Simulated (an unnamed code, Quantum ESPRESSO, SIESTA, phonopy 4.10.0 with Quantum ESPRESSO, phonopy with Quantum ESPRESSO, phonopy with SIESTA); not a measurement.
# CsPbCl3 (Pm-3m): frozen phonons in the unit cell

Wanted: relaxed cell and Γ modes of CsPbCl3 (Pm-3m), from more than one program.

Method: DFT LDA, plane waves, GBRV ultrasoft pseudopotentials (first level), in Quantum ESPRESSO 7.5.

**1. Starting point**

The structure is cubic, space group Pm-3m (No. 221). The conventional cell has a = 5.880 Å, b = 5.880 Å, c = 5.880 Å, α = 90.00°, β = 90.00°, γ = 90.00°. Nearest to Cs lie 12 Cl at 4.16 Å. Pb has 6 Cl at 2.94 Å nearest. Nearest to Cl lie 2 Pb at 2.94 Å and 4 Cs at 4.16 Å. Farther neighbours and most contacts between anions are not listed.

**2. A first look**

A cheap run with smearing and empty bands tells whether the crystal has a gap, which sets the smearing width and the k meshes later on.

This step: DFT LDA, scalar-relativistic, plane waves, PAW; PAW set soft_1 (unnamed code).

Input file input.yaml:

```yaml
crystal:
  lattice:
    - [5.88, 0.0, 0.0]
    - [0.0, 5.88, 0.0]
    - [0.0, 0.0, 5.88]
  atoms:
    - { symbol: Cs, position: [0.0, 0.0, 0.0] }
    - { symbol: Pb, position: [0.5, 0.5, 0.5] }
    - { symbol: Cl, position: [0.5, 0.5, 0.0] }
    - { symbol: Cl, position: [0.5, 0.0, 0.5] }
    - { symbol: Cl, position: [0.0, 0.5, 0.5] }
kpoints:
  mp_grid: { grid: [4, 4, 4] }
hamiltonian:
  xc: lda
  pseudopotentials: { kind: paw, paw: { folder: soft_1 }, xc_functional: pbe }
scf:
  occupations: { method: gaussian, width: 0.1 }
output:
  forces: true
  stress: true
  eigenvalues: true
```

Command:

```bash
$ dft run input.yaml --threads 4 --pin off --max-ram 9216MiB --backend cpu --events-out ev --progress --plain --runs-dir out
```

Numbers of over 12 decimals in the logs are rounded to 6 here.

The log of the run:

```text
Engine: dft, aarch64-unknown-linux-gnu
Pseudopotentials: kind: paw
Pseudopotential: Cs, paw, valence charge 9, recommended cutoff 420 eV (normal), soft_1/Cs.paw
Pseudopotential: Pb, paw, valence charge 14, recommended cutoff 420 eV (normal), soft_1/Pb.paw
Pseudopotential: Cl, paw, valence charge 7, recommended cutoff 420 eV (normal), soft_1/Cl.paw
Functional definition: SPW92
  exchange = slater_x
  correlation = pw_c
Crystal: 5 atoms, lattice volume = 203.297 Å³
Basis set: ecut = 420 eV, 3911 PW (Γ)
Bands: 27, of which v1, the nominal top of the filled ones, is band 22 counted from 1 (21 counted from 0)
Symmetry: 48 space group operations
Space group: Pm-3m (ITA 221), of the structure as read, at distance tolerance 5.9e-5 Å
k-points: 10 of 64
Non-local potential: Cs, projectors of the file, l = 0: 3, l = 1: 2, l = 2: 2, l = 3: 2
Non-local potential: Pb, projectors of the file, l = 0: 2, l = 1: 2, l = 2: 2, l = 3: 1
[...]
--- Forces (eV/Å), atoms counted from 1 ---
  atom   1  Cs    -0.00000000     0.00000000    -0.00000000
  atom   2  Pb     0.00000000    -0.00000000     0.00000000
  atom   3  Cl     0.00000000     0.00000000    -0.00000000
  atom   4  Cl     0.00000000    -0.00000000    -0.00000000
  atom   5  Cl     0.00000000    -0.00000000     0.00000000
  max |Σ_I F_I| component: 8.09e-29 eV/Å
--- Stress (GPa, compression-positive) ---
       -3.521475       0.000000       0.000000
       -0.000000      -3.521475       0.000000
        0.000000       0.000000      -3.521475
  P = ⅓ Tr σ = -3.5215 GPa (-35.215 kbar)
--- Band table (eV; the first three rows and the last of 10) ---
  k-point 0: bands = [... 18 lower, 0.2839, 0.3371, 0.3371, 0.3371, 5.4848, 6.8109, 6.8109, 7.5709, ... 1 higher]
  k-point 1: bands = [... 18 lower, 0.2397, 0.3017, 0.3017, 0.3328, 5.8246, 6.4560, 7.1514, 7.1840, ... 1 higher]
  k-point 2: bands = [... 18 lower, 0.1969, 0.2725, 0.2725, 0.6906, 4.9040, 6.8277, 7.0736, 7.0736, ... 1 higher]
  k-point 9: bands = [... 18 lower, 0.6231, 0.6231, 0.6231, 1.8448, 4.0820, 4.0820, 4.0820, 7.2478, ... 1 higher]
[key lines of the parts left out:]
SCF converged after 8 iterations
Free energy (F): -20248.192785 eV
Fermi energy:    2.960951 eV
```

Wall time 0.95 s (4 threads of Arm Neoverse V2, shared host); peak memory 0.46 GiB; 3.2 s of CPU time.

Worked out from the results:

```yaml
pressure: -3.521 GPa
gap_on_the_k_mesh: 2.237 eV
volume_per_atom: 40.66 Å³
```

A gap of 2.2 eV opens on this mesh, so the crystal is taken as an insulator; the start stands at -3.5 GPa.

**3. Relaxing the cell, Quantum ESPRESSO LDA**

A level has its own equilibrium cell, which is sought here; levels that aren't relaxed below take the first one's cell. Plane waves with GBRV ultrasoft potentials: the basis doesn't move with the atoms and converges with the cutoff.

This step: DFT LDA, plane waves, GBRV ultrasoft pseudopotentials (Quantum ESPRESSO 7.5).

Input file relax.py:

```python
import os
import numpy as np
from ase.io import read, write
from ase.calculators.espresso import Espresso, EspressoProfile
from ase.constraints import FixSymmetry
from ase.optimize import BFGS
from ase.filters import FrechetCellFilter

def calculator(label):
    return Espresso(profile=EspressoProfile(command='mpirun -n 4 pw.x -nk 4', pseudo_dir=os.path.abspath('pseudo')), directory=label,
                    pseudopotentials={'Cs': 'Cs.upf', 'Pb': 'Pb.upf', 'Cl': 'Cl.upf'}, kpts=(4, 4, 4),
                    input_data=dict(ecutwfc=54.0, ecutrho=324.0, occupations='smearing', smearing='gaussian', degauss=0.002, conv_thr=1e-10,
                                    mixing_beta=0.7, electron_maxstep=200, tprnfor=True, tstress=True))

atoms = read('POSCAR')
atoms.set_constraint(FixSymmetry(atoms, symprec=1e-3))
atoms.calc = calculator('relax')
opt = BFGS(FrechetCellFilter(atoms), trajectory='relax.traj')
if not opt.run(fmax=0.002, steps=80):
    raise RuntimeError('relaxation not converged')
print('cell', atoms.cell.cellpar().round(4), 'volume per atom', round(atoms.get_volume() / len(atoms), 4))
```

Input file POSCAR:

```
Cs Pb Cl
 1.0000000000000000
     5.8799999999999999    0.0000000000000000    0.0000000000000000
     0.0000000000000000    5.8799999999999999    0.0000000000000000
     0.0000000000000000    0.0000000000000000    5.8799999999999999
 Cs  Pb  Cl 
   1   1   3
Direct
  0.0000000000000000  0.0000000000000000  0.0000000000000000
  0.5000000000000000  0.5000000000000000  0.5000000000000000
  0.5000000000000000  0.5000000000000000  0.0000000000000000
  0.5000000000000000  0.0000000000000000  0.5000000000000000
  0.0000000000000000  0.5000000000000000  0.5000000000000000
```

Command:

```bash
$ python relax.py
```

The log of the run:

```text
[clock times left out]
Step          Energy          fmax
BFGS:    0    -4454.893961        0.907313
BFGS:    1    -4454.928547        0.879355
BFGS:    2    -4455.303826        0.348251
BFGS:    3    -4455.350986        0.116855
BFGS:    4    -4455.356587        0.009757
BFGS:    5    -4455.356607        0.000216
cell [ 5.5224  5.5224  5.5224 90.     90.     90.    ] volume per atom 33.6838
```

Hardware: 4 MPI ranks.

Relaxation path:

```
step  energy less that of the first step (eV)  volume (Å³)
   1                                   0.0000       203.30
   2                                  -0.0346       201.72
   3                                  -0.4099       178.91
   4                                  -0.4570       165.37
   5                                  -0.4626       168.68
   6                                  -0.4626       168.42
```

```
conventional cell, symmetrised  before  after   change
                         a (Å)   5.880  5.522   -6.1 %
                         b (Å)   5.880  5.522   -6.1 %
                         c (Å)   5.880  5.522   -6.1 %
              volume (Å³/atom)   40.66  33.68  -17.2 %
```

The relaxed structure:

```
Cs Pb Cl
1.0
     5.52243    0.00000    0.00000
     0.00000    5.52243    0.00000
     0.00000    0.00000    5.52243
Cs Pb Cl
1 1 3
Direct
  0.00000 0.00000 0.00000
  0.50000 0.50000 0.50000
  0.50000 0.50000 0.00000
  0.50000 0.00000 0.50000
  0.00000 0.50000 0.50000
```

Worked out from the results:

```yaml
volume_per_atom: 33.68 Å³
```

The cutoff is raised for this step, since the stress converges more slowly than the forces and a low one would shrink the cell.

**4. Displaced cells, Quantum ESPRESSO LDA (own cell)**

At the zone centre all cells move alike, so single atoms of the unit cell are moved, by 0.01 Å along the few directions that symmetry leaves unlike.

Input file forces.py:

```python
import os
import numpy as np
from ase.io import read, write
from ase.calculators.espresso import Espresso, EspressoProfile
from glob import glob

def calculator(label):
    return Espresso(profile=EspressoProfile(command='mpirun -n 4 pw.x -nk 4', pseudo_dir=os.path.abspath('pseudo')), directory=label,
                    pseudopotentials={'Cs': 'Cs.upf', 'Pb': 'Pb.upf', 'Cl': 'Cl.upf'}, kpts=(4, 4, 4),
                    input_data=dict(ecutwfc=40.0, ecutrho=240.0, occupations='smearing', smearing='gaussian', degauss=0.002, conv_thr=1e-10,
                                    mixing_beta=0.7, electron_maxstep=200, tprnfor=True, tstress=False))

forces = []
for name in sorted(glob('POSCAR-*')):
    atoms = read(name, format='vasp')
    atoms.calc = calculator(name.replace('POSCAR', 'disp'))
    forces.append(atoms.get_forces())
    print(name, 'energy', round(atoms.get_potential_energy(), 6), 'eV  largest force', round(float(abs(forces[-1]).max()), 5), 'eV/A', flush=True)
np.save('forces.npy', np.array(forces))
```

Input file POSCAR:

```
Cs Pb Cl
 1.0000000000000000
     5.5224297000000009    0.0000000000000000    0.0000000000000000
     0.0000000000000000    5.5224297000000009    0.0000000000000000
     0.0000000000000000    0.0000000000000000    5.5224297000000009
 Cs  Pb  Cl 
   1   1   3
Direct
  0.0000000000000000  0.0000000000000000  0.0000000000000000
  0.5000000000000000  0.5000000000000000  0.5000000000000000
  0.5000000000000000  0.5000000000000000  0.0000000000000000
  0.5000000000000000  0.0000000000000000  0.5000000000000000
  0.0000000000000000  0.5000000000000000  0.5000000000000000
```

Input file displace.py:

```python
import phonopy
from phonopy.interface.calculator import read_crystal_structure, write_supercells_with_displacements

cell, info = read_crystal_structure('POSCAR', interface_mode='vasp')
ph = phonopy.Phonopy(cell, supercell_matrix=[1, 1, 1], primitive_matrix='P')
ph.generate_displacements(distance=0.01)
write_supercells_with_displacements('vasp', ph.supercell, ph.supercells_with_displacements)
ph.save('phonopy_disp.yaml')
print(len(ph.supercells_with_displacements), 'displaced supercells of', len(ph.supercell), 'atoms')
```

Command:

```bash
$ python displace.py
$ python forces.py
```

The log of the run:

```text
POSCAR-001 energy -4455.347169 eV  largest force 0.00243 eV/A
POSCAR-002 energy -4455.347067 eV  largest force 0.03022 eV/A
POSCAR-003 energy -4455.347174 eV  largest force 0.01951 eV/A
```

Hardware: 4 MPI ranks.

The largest force components lie between 0.0024 and 0.030 eV/Å; forces this small want a tight SCF. The forces are taken at 40 Ry, well under the cutoff of the relaxation, so they carry a larger basis error.

**5. Force constants by phonopy, Quantum ESPRESSO LDA (own cell)**

Forces over shifts give the constants, symmetry fills in the rest, and the drift of the forces is removed so that the acoustic modes vanish at Γ.

Input file phonons.py:

```python
import numpy as np
import phonopy

ph = phonopy.load('phonopy_disp.yaml', produce_fc=False, is_nac=False)
f = np.load('forces.npy')
ph.forces = f - f.mean(axis=1, keepdims=True)
ph.produce_force_constants()
ph.symmetrize_force_constants()
ph.run_qpoints([[0, 0, 0]])
print('THz', np.round(ph.qpoints.frequencies[0], 3))
ph.set_irreps([0, 0, 0], degeneracy_tolerance=0.05)
ph.show_irreps()
```

Command:

```bash
$ python phonons.py
```

The log of the run:

```text
THz [-1.135 -1.135 -1.135 -1.01  -1.01  -1.01  -0.    -0.     0.     1.035
  1.035  1.035  4.701  4.701  4.701]

-------------------------------
  Irreducible representations
-------------------------------
q-point: [0. 0. 0.]
Point group: m-3m
Point group at q-point: m-3m

Original rotation matrices:

     1         2         3         4         5         6
 --------  --------  --------  --------  --------  --------
  1  0  0  -1  0  0   0 -1  0   0  1  0  -1  0  0   1  0  0
  0  1  0   0 -1  0   1  0  0  -1  0  0   0 -1  0   0  1  0
  0  0  1   0  0 -1   0  0  1   0  0 -1   0  0  1   0  0 -1

     7         8         9        10        11        12
 --------  --------  --------  --------  --------  --------
  0  1  0   0 -1  0   1  0  0  -1  0  0   0 -1  0   0  1  0
 -1  0  0   1  0  0   0 -1  0   0  1  0  -1  0  0   1  0  0
  0  0  1   0  0 -1   0  0 -1   0  0  1   0  0 -1   0  0  1

    13        14        15        16        17        18
 --------  --------  --------  --------  --------  --------
 -1  0  0   1  0  0   0  1  0   0 -1  0   0  0  1   0  0 -1
  0  1  0   0 -1  0   1  0  0  -1  0  0   1  0  0  -1  0  0
  0  0 -1   0  0  1   0  0 -1   0  0  1   0  1  0   0 -1  0

    19        20        21        22        23        24
 --------  --------  --------  --------  --------  --------
  0  0  1   0  0 -1   0  0  1   0  0 -1   0  0  1   0  0 -1
  0 -1  0   0  1  0  -1  0  0   1  0  0   0  1  0   0 -1  0
  1  0  0  -1  0  0   0 -1  0   0  1  0  -1  0  0   1  0  0

    25        26        27        28        29        30
 --------  --------  --------  --------  --------  --------
  0  0 -1   0  0  1   0  0 -1   0  0  1   0  0 -1   0  0  1
  1  0  0  -1  0  0   0 -1  0   0  1  0  -1  0  0   1  0  0
  0 -1  0   0  1  0  -1  0  0   1  0  0   0  1  0   0 -1  0

    31        32        33        34        35        36
 --------  --------  --------  --------  --------  --------
  0  0 -1   0  0  1   0  1  0   0 -1  0   1  0  0  -1  0  0
[...]
37        38        39        40        41        42
 --------  --------  --------  --------  --------  --------
[...]
43        44        45        46        47        48
 --------  --------  --------  --------  --------  --------
[...]
Transformation matrix:

 1.000  0.000  0.000
 0.000  1.000  0.000
 0.000  0.000  1.000

Rotation matrices after transformation matrix:

     E         i        C4        S4       C4^2       sgh
 --------  --------  --------  --------  --------  --------
[...]
C4        S4       C4^2       sgh       C2        sgd
 --------  --------  --------  --------  --------  --------
[...]
C4^2       sgh       C2        sgd       C3        S6
 --------  --------  --------  --------  --------  --------
[...]
C2        sgd       C3        S6        C4        S4
 --------  --------  --------  --------  --------  --------
[...]
C3        S6        C2        sgd       C3        S6
 --------  --------  --------  --------  --------  --------
[...]
C4        S4        C3        S6        C4        S4
 --------  --------  --------  --------  --------  --------
[...]
0  1  0   0 -1  0   0  0  1   0  0 -1   0  0  1   0  0 -1
  1  0  0  -1  0  0   1  0  0  -1  0  0   0 -1  0   0  1  0

    C3        S6        C2        sgd       C3        S6
 --------  --------  --------  --------  --------  --------
  0 -1  0   0  1  0  -1  0  0   1  0  0   0 -1  0   0  1  0
  0  0  1   0  0 -1   0  0  1   0  0 -1   0  0 -1   0  0  1
 -1  0  0   1  0  0   0  1  0   0 -1  0   1  0  0  -1  0  0

    C2        sgd       C3        S6        C4        S4
 --------  --------  --------  --------  --------  --------
 -1  0  0   1  0  0   0  1  0   0 -1  0   1  0  0  -1  0  0
  0  0 -1   0  0  1   0  0 -1   0  0  1   0  0 -1   0  0  1
  0 -1  0   0  1  0  -1  0  0   1  0  0   0  1  0   0 -1  0

Character table:

  1 (  -1.135): T1u
    ( 3,   0.0) ( 3, 180.0) ( 1,   0.0) ( 1, 180.0) ( 1, 180.0) ( 1,   0.0)
    ( 1,   0.0) ( 1, 180.0) ( 1, 180.0) ( 1,   0.0) ( 1, 180.0) ( 1,   0.0)
    ( 1, 180.0) ( 1,   0.0) ( 1, 180.0) ( 1,   0.0) ( 0,   0.0) ( 0,   0.0)
    ( 1, 180.0) ( 1,   0.0) ( 0,   0.0) ( 0,   0.0) ( 1,   0.0) ( 1, 180.0)
    ( 0,   0.0) ( 0,   0.0) ( 1, 180.0) ( 1,   0.0) ( 0,   0.0) ( 0,   0.0)
    ( 1,   0.0) ( 1, 180.0) ( 0,   0.0) ( 0,   0.0) ( 1,   0.0) ( 1, 180.0)
    ( 0,   0.0) ( 0,   0.0) ( 1, 180.0) ( 1,   0.0) ( 0,   0.0) ( 0,   0.0)
    ( 1, 180.0) ( 1,   0.0) ( 0,   0.0) ( 0,   0.0) ( 1,   0.0) ( 1, 180.0)

  4 (  -1.010): T2u
    ( 3,   0.0) ( 3, 180.0) ( 1, 180.0) ( 1,   0.0) ( 1, 180.0) ( 1,   0.0)
    ( 1, 180.0) ( 1,   0.0) ( 1, 180.0) ( 1,   0.0) ( 1,   0.0) ( 1, 180.0)
    ( 1, 180.0) ( 1,   0.0) ( 1,   0.0) ( 1, 180.0) ( 0,   0.0) ( 0,   0.0)
    ( 1,   0.0) ( 1, 180.0) ( 0,   0.0) ( 0,   0.0) ( 1, 180.0) ( 1,   0.0)
    ( 0,   0.0) ( 0,   0.0) ( 1,   0.0) ( 1, 180.0) ( 0,   0.0) ( 0,   0.0)
    ( 1, 180.0) ( 1,   0.0) ( 0,   0.0) ( 0,   0.0) ( 1, 180.0) ( 1,   0.0)
    ( 0,   0.0) ( 0,   0.0) ( 1,   0.0) ( 1, 180.0) ( 0,   0.0) ( 0,   0.0)
    ( 1,   0.0) ( 1, 180.0) ( 0,   0.0) ( 0,   0.0) ( 1, 180.0) ( 1,   0.0)

  7 (  -0.000): T1u
[...]
10 (   1.035): T1u
[...]
13 (   4.701): T1u
    ( 3,   0.0) ( 3, 180.0) ( 1,   0.0) ( 1, 180.0) ( 1, 180.0) ( 1,   0.0)
    ( 1,   0.0) ( 1, 180.0) ( 1, 180.0) ( 1,   0.0) ( 1, 180.0) ( 1,   0.0)
    ( 1, 180.0) ( 1,   0.0) ( 1, 180.0) ( 1,   0.0) ( 0,   0.0) ( 0,   0.0)
    ( 1, 180.0) ( 1,   0.0) ( 0,   0.0) ( 0,   0.0) ( 1,   0.0) ( 1, 180.0)
    ( 0,   0.0) ( 0,   0.0) ( 1, 180.0) ( 1,   0.0) ( 0,   0.0) ( 0,   0.0)
    ( 1,   0.0) ( 1, 180.0) ( 0,   0.0) ( 0,   0.0) ( 1,   0.0) ( 1, 180.0)
    ( 0,   0.0) ( 0,   0.0) ( 1, 180.0) ( 1,   0.0) ( 0,   0.0) ( 0,   0.0)
    ( 1, 180.0) ( 1,   0.0) ( 0,   0.0) ( 0,   0.0) ( 1,   0.0) ( 1, 180.0)
```

Worked out from the results:

```
highest optical zone-centre mode (no LO-TO term) : 156.8 cm⁻¹
lowest optical zone-centre mode                  : -37.86 cm⁻¹
```

No LO-TO term; unit eigenvectors of the mass-weighted matrix. Modes at Γ, with each element's share of the kinetic energy (negative means imaginary):

```csv
mode,frequency (cm⁻¹),symmetry,Cs %,Pb %,Cl %
1,-37.9,T1u,30,0,70
2,-37.9,T1u,30,0,70
3,-37.9,T1u,30,0,70
4,-33.7,T2u,0,0,100
5,-33.7,T2u,0,0,100
6,-33.7,T2u,0,0,100
7,0.0,T1u,30,46,24
8,0.0,T1u,30,46,24
9,0.0,T1u,30,46,24
10,34.5,T1u,40,39,21
11,34.5,T1u,40,39,21
12,34.5,T1u,40,39,21
13,156.8,T1u,0,14,86
14,156.8,T1u,0,14,86
15,156.8,T1u,0,14,86
```

Displacements in mode 3 (-37.9 cm⁻¹), the largest set to 1:
```
Cs1  0.03 -0.48  0.15
Pb2  0.00 -0.03  0.01
Cl3 -0.06  1.00  0.01
Cl4 -0.06 -0.04 -0.31
Cl5  0.00  1.00 -0.31
```

Displacements in mode 10 (34.5 cm⁻¹), the largest set to 1:
```
Cs1 -0.21 -0.18  1.00
Pb2  0.17  0.14 -0.79
Cl3 -0.18 -0.15 -0.76
Cl4 -0.18  0.14  0.83
Cl5  0.16 -0.15  0.83
```

The lowest optical mode at Γ is imaginary, 38i cm⁻¹.

**6. The level's own cell, SIESTA LDA DZP**

A level has its own equilibrium cell, which is sought here; levels that aren't relaxed below take the first one's cell. Strictly confined atomic orbitals (DZP) keep the basis small; forces then carry an error of the basis and a ripple from the real-space grid.

This step: DFT LDA, numerical atomic orbitals (DZP), PseudoDojo norm-conserving pseudopotentials converted to PSML (SIESTA 5.4.2).

Input file relax.py:

```python
import os
import numpy as np
from ase.io import read, write
from ase.units import Rydberg
from ase.calculators.siesta import Siesta
from ase.calculators.siesta.parameters import Species
from ase.constraints import FixSymmetry
from ase.optimize import BFGS
from ase.filters import FrechetCellFilter

def calculator(label):
    return Siesta(label='siesta', directory=label, command='mpirun -n 4 siesta < PREFIX.fdf > PREFIX.out', xc='PW92', basis_set='DZP',
                  energy_shift=0.02 * Rydberg, mesh_cutoff=800 * Rydberg, spin='non-polarized', pseudo_path=os.path.abspath('pseudo'), symlink_pseudos=True,
                  species=[Species(symbol=e, basis_set='DZP', pseudopotential=e + '.psml') for e in ['Cs', 'Pb', 'Cl']],
                  fdf_arguments={'kgrid.MonkhorstPack': ['4 0 0 0.0', '0 4 0 0.0', '0 0 4 0.0'], 'SCF.DM.Tolerance': 1e-6, 'MaxSCFIterations': 200, 'SCF.MustConverge': True,
                                 'ElectronicTemperature': '0.01 eV', 'SCF.Mixer.Weight': 0.2, 'SCF.Mixer.History': 8, 'Diag.ParallelOverK': True,
                                 'Grid.CellSampling': ['0.5 0.5 0.0', '0.5 0.0 0.5', '0.0 0.5 0.5']})

atoms = read('POSCAR')
atoms.set_constraint(FixSymmetry(atoms, symprec=1e-3))
atoms.calc = calculator('relax')
opt = BFGS(FrechetCellFilter(atoms), trajectory='relax.traj')
if not opt.run(fmax=0.002, steps=80):
    raise RuntimeError('relaxation not converged')
print('cell', atoms.cell.cellpar().round(4), 'volume per atom', round(atoms.get_volume() / len(atoms), 4))
```

POSCAR is that of step 4.

Command:

```bash
$ python relax.py
```

The log of the run:

```text
[clock times left out]
Step          Energy          fmax
BFGS:    0    -3889.425329        0.533169
BFGS:    1    -3889.437161        0.500648
BFGS:    2    -3889.521329        0.036784
BFGS:    3    -3889.521715        0.002647
BFGS:    4    -3889.521721        0.000089
cell [ 5.3943  5.3943  5.3943 90.     90.     90.    ] volume per atom 31.393
```

Step by step:

```csv
step,energy less that of the first step (eV),volume (Å³)
1,0.0000,168.42
2,-0.0118,167.65
3,-0.0960,156.26
4,-0.0964,157.02
5,-0.0964,156.96
```

```csv
"conventional cell, symmetrised",before,after,change
a (Å),5.522,5.394,-2.3 %
b (Å),5.522,5.394,-2.3 %
c (Å),5.522,5.394,-2.3 %
volume (Å³/atom),33.68,31.39,-6.8 %
```

Final coordinates:

```xyz
5
Lattice="5.3943 0.0000 0.0000 0.0000 5.3943 0.0000 0.0000 0.0000 5.3943" Properties=species:S:1:pos:R:3 pbc="T T T"
Cs    0.0000    0.0000    0.0000
Pb    2.6971    2.6971    2.6971
Cl    2.6971    2.6971    0.0000
Cl    2.6971    0.0000    2.6971
Cl    0.0000    2.6971    2.6971
```

Numbers from this step:

| Quantity | Value |
| --- | --- |
| volume per atom | 31.39 Å³ |

Its volume is 6.8 % below that of the first level, more than one functional should allow: the basis or the potentials of one of the two are at fault.

(Part 1 of 2 ends here.)

[Host names and launcher messages were left out of these logs when they were recorded.]

[Logs are printed without paths, hosts, clocks, repeated set-up lines and the standing remarks that a program may print on its own settings, such as how far it seeks lower states.]

[Hosts, paths, dates, database ids (printed as entryN), source tags and the programs' standing remarks are cut or masked in the printed files.]
